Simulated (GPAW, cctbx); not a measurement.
# LiCu2Se2: deformation density and structure factors from DFT

Question: by how much does bonding change the X-ray structure factors of LiCu2Se2, and what does a routine refinement make of it?

The cell comes from substitution in a known structure type and wasn't matched to any measured phase. All numbers below are calculated.

**1. Relax the structure**

The density hangs on the geometry, so cell and atoms are relaxed first, with the symmetry held. The cutoff is set higher than for the density because stress converges slowly with plane waves.

Settings: GPAW 26.7.0, PBE, 670 eV, 4×4×4 k-points, Fermi–Dirac width 0.05 eV, BFGS to 0.03 eV/Å.

```text
cell
1.0
     0.000000000   -3.585000000    0.000000000
     3.585000000    0.000000000    0.000000000
    -1.792500000    1.792500000    6.533000000
Se Cu Li
2 2 1
Direct
0.642300000 0.642300000 0.284600000
0.357700000 0.357700000 0.715400000
0.250000000 0.750000000 0.500000000
0.750000000 0.250000000 0.500000000
0.000000000 0.000000000 0.000000000
```

```console
$ OMP_NUM_THREADS=1 mpirun -n 4 gpaw python run.py > gpaw.log
```

```text
BFGS:    0      -17.096321        3.958969
BFGS:    1      -17.623714        2.687274
BFGS:    2      -18.180925        0.525778
BFGS:    3      -18.218863        0.170704
...
BFGS:    7      -18.232108        0.139264
BFGS:    8      -18.235510        0.073146
BFGS:    9      -18.236089        0.021088
cell  3.7056 3.7056 7.2549  104.80 104.80 90.00
volume 92.898 A^3, largest force 0.019 eV/A, largest stress 0.18 GPa
```

After 9 steps the volume has changed by +10.6 % and the energy by -1.140 eV; the largest stress left is 0.18 GPa. It took 2.5 min on 4 cores of Intel(R) Xeon(R) Platinum 8488C (Sapphire Rapids) (shared host), peak memory 1.5 GiB.

Relaxed structure: I4/mmm (no. 139), a = 3.7056 Å, b = 3.7056 Å, c = 13.5304 Å, α = 90.00°, β = 90.00°, γ = 90.00°.

| atom | mult. | x | y | z |
| --- | --- | --- | --- | --- |
| Se1 | 4 | 1/2 | 1/2 | 0.1278 |
| Cu1 | 4 | 1/2 | 0 | 1/4 |
| Li1 | 2 | 0 | 0 | 0 |

**2. The all-electron density**

X-rays see the whole electron density, so the PAW density is rebuilt with its core regions. Subtracting spherical free atoms from the same code cancels the cores and leaves the deformation density Δρ, the part due to bonding.

Settings: PBE, 550 eV, 5×5×5 k-points, Fermi–Dirac width 0.05 eV; primitive cell of 5 atoms.

```console
$ OMP_NUM_THREADS=1 mpirun -n 4 gpaw python run.py > gpaw.log
```

```text
|iter:   1|       0s |  -20.433824 | +0.23 |       |
|iter:   2|       1s |  -19.086679 | -1.27 | -0.97 |
|iter:   3|       2s |  -18.296559 | -1.23 | -1.14 |
...
|iter:   8|       8s |  -18.188130c| -6.09 | -3.43 |
|iter:   9|       9s |  -18.188136c| -6.75 | -3.84 |
|iter:  10|      10s |  -18.188134c| -7.49c| -4.37c|
```

```text
gpts.py:43: UserWarning: Initial realspace grid (21,21,40) inconsistent with symmetries.
gpts.py:43: UserWarning: Initial realspace grid (21,21,40) inconsistent with symmetries.
gpts.py:43: UserWarning: Initial realspace grid (21,21,40) inconsistent with symmetries.
gpts.py:43: UserWarning: Initial realspace grid (21,21,40) inconsistent with symmetries.
gpts.py:70: UserWarning: Using symmetrized grid: (40,40,40).
gpts.py:70: UserWarning: Using symmetrized grid: (40,40,40).
gpts.py:70: UserWarning: Using symmetrized grid: (40,40,40).
gpts.py:70: UserWarning: Using symmetrized grid: (40,40,40).
grid (80, 80, 80)  electrons 129.000  moved by bonding 0.746 e
deformation density beyond 0.5 A of the nuclei: max 0.057, min -0.158 e/A^3
atom        x       y       z   Voronoi charge  moment
Se1    0.6278  0.6278  0.2555     -0.174       0.00
Se2    0.3722  0.3722  0.7445     -0.174       0.00
Cu3    0.2500  0.7500  0.5000      0.080       0.00
Cu4    0.7500  0.2500  0.5000      0.080       0.00
Li5    0.0000  0.0000  0.0000      0.189       0.00
mean inner potential of superposed free atoms 14.940 V
total magnetic moment 0.000 muB
```

Deformation density in a plane through the shortest contact of the Se atom at the origin, in 0.01 e/Å³ (clipped at ±99); x from -1.6 to 4.1 Å, y from 2.4 down to -2.4 Å:

```text
 -1  -1  -1   0   0  -3 -15   .   .  -7   4   5  -3   .   .   1
 -1  -1  -1   0   0  -4 -16   .   .  -6   4   4  -4   .   .   0
 -1  -1   0   1   2   1  -6  -9  -5   0   4   5   1  -3  -3  -1
 -1   0   0   1   3   5   4   2   2   3   3   4   5   5   2   1
  0   0   1   0  -1   1   4   5   4   1  -2  -4   0   3   3   1
  0   1   1  -1   .  -5  -2   5   3  -5 -12   . -11  -2   0   0
  0   1   2   0   .   .  -4   5   3  -9   .   . -18  -3   0   0
  0   1   3   3   .  -3  -1   4   3  -5 -15   .  -8  -1   0   0
  0   1   2   2   1   0   1   2   2  -1  -3  -3  -1   2   2   0
 -1   0   1   1   1   1   1   0   0   0   0   1   2   2   1   0
 -1  -1   0   0   0   0   0  -1  -1  -1   0   1   1  -3  -7  -6
 -1  -1  -1  -1  -1  -1  -1  -1  -1  -1   0   0  -1  -8   .   .
 -1  -1  -1  -1  -1  -1  -1  -1  -1  -1   0   0  -2 -11   .   .
```

Atoms in or within 0.15 Å of the plane: Se (0.0, 0.0), Se (3.6, 2.2), Cu (2.5, 0.0), Cu (3.9, -2.2), Cu (1.1, 2.2) Å. Dots mark points within about 0.45 Å of a nucleus; large values next to them are atomic features.

Se gains most (-0.17 e) and Li loses most (+0.19 e), as electronegativity suggests. Such charges fall far short of formal ones, since overlapping free atoms already put density on their neighbours. Along the shortest contact from the Se atom at the map's origin, Se–Cu at 2.48 Å, Δρ is +0.05 e/Å³ at the midpoint: a modest build-up. At the midpoints of other shortest contacts it is +0.03 (Cu–Cu, 2.62 Å) and 0.00 (Se–Li, 3.14 Å) e/Å³. Point values carry grid noise of about 0.01 e/Å³. The run needed 10 iterations, 24 s.

**3. From the density to structure factors**

The Fourier components of Δρ, added to those of the free atoms, give the static X-ray structure factors; the Mott–Bethe relation turns them into the Fourier components V of the potential that fast electrons feel.

```text
static structure factors of the conventional cell: F in electrons, V (Mott-Bethe) in volts
   h  k  l      d  |F| table  |F| free   |F| DFT   change   |V| free  |V| DFT  change %
   0  0  2  6.7652   111.099   111.021   111.023    0.002     4.191    4.189     -0.1
   1  0  1  3.5740    78.463    78.495    78.846    0.351     3.146    3.035     -3.5
   0  0  4  3.3826    11.221    11.637    12.339    0.702     0.574    0.376    -34.5
   1  0  3  2.8632    86.996    87.050    87.126    0.076     4.046    4.030     -0.4
   1  1  0  2.6203    17.396    18.028    18.584    0.556     1.350    1.256     -7.0
   1  1  2  2.4434    93.210    92.592    92.034   -0.558     3.634    3.716      2.3
   0  0  6  2.2551    76.706    76.068    75.675   -0.392     2.479    2.528      2.0
   1  0  5  2.1854    69.695    69.702    69.601   -0.101     2.797    2.809      0.4
   1  1  4  2.0715   185.805   185.157   184.413   -0.745     6.406    6.485      1.2
   2  0  0  1.8528   184.243   183.524   182.776   -0.747     6.307    6.371      1.0
   2  0  2  1.7870    82.638    82.040    81.475   -0.566     2.576    2.620      1.7
   1  0  7  1.7138    71.201    71.127    70.799   -0.329     2.175    2.199      1.1
   1  1  6  1.7092    93.449    92.848    92.323   -0.525     3.123    3.161      1.2
   0  0  8  1.6913   176.025   175.324   174.658   -0.667     5.741    5.789      0.8
```

The largest X-ray change is -0.75 e on 200, 0.4 % of |F|. For electrons V goes as (Z − F)/g², so a change of F counts against Z − F, which is small at low angle and wherever the atoms' terms cancel: |V| of 004 moves by -34.5 % (0.57 to 0.38 V) against +6.0 % in |F|. The last three rows still change by up to 0.67 e; the table stops while the angles are still low. The tabulated Hartree–Fock atoms differ from the free DFT atoms by up to 0.72 e, so the choice of reference atom matters too.

**4. Refining ordinary atoms against data with bonding**

Routine crystallography fits spherical atoms. To see the bias, intensities are simulated from tabulated atoms plus the DFT change ΔF, so that bonding alone can misfit (6080 reflections of the full sphere, merged to the counts below, to 0.4 Å, 1 % proportional noise plus counting noise, assumed isotropic U as listed, Δρ smeared by the mean U) and refined with cctbx over different ranges.

| range | data | R1 | GooF | U Se1 (true 0.0072) | U Cu1 (true 0.0077) | U Li1 (true 0.0132) | largest shift (Å) | Δρ max, min (e/Å³) |
| --- | --- | --- | --- | --- | --- | --- | --- | --- |
| all data | 502 | 0.0045 | 1.01 | 0.0072 | 0.0077 | 0.0134 | 0.0000 | 0.22, -0.26 |
| low resolution, d > 0.84 | 73 | 0.0031 | 1.22 | 0.0070 | 0.0076 | 0.0132 | 0.0000 | 0.14, -0.09 |
| high order, d < 0.75 | 410 | 0.0054 | 0.95 | 0.0072 | 0.0077 | 0.0135 | 0.0000 | 0.22, -0.26 |
| occupancies free, d > 0.7 | 112 | 0.0030 | 1.10 | 0.0072 | 0.0075 | 0.0120 | 0.0001 | 0.21, -0.14 |

With all data GooF is 1.01, so at this noise the bonding hardly shows; the top residual peak, near noise level, lies 1.32 Å from Li and 2.65 Å from Se. No U is off by more than 3 s.u. at low resolution. With Se1 held at 1 and the scale free, the other occupancies refine to Cu1 0.996(0.001) and Li1 0.980(0.017), on sites that are all full: they absorb part of the misfit, and only ratios to the fixed site mean anything.

**5. Answer**

Bonding moves 0.75 e in the primitive cell of LiCu2Se2 and changes the structure factors of the conventional cell in the table above by at most 0.75 e (200, 0.4 %), and among reflections above 2 % of the strongest by up to 6.0 % (004). The shortest bond, Se–Cu, has Δρ = +0.05 e/Å³ at its midpoint. With all data GooF is 1.01, so at this noise the bonding hardly shows. Limits: static density, frozen cores, no spin–orbit coupling.

[Outputs are excerpts: Python notices, other lines and further rows are left out; steps that failed or that the build refused (PBEsol, TPSS) are not shown.]

[Logs are printed without paths, hosts, clocks, repeated set-up lines and the standing remarks that a program may print on its own settings, such as how far it seeks lower states.]
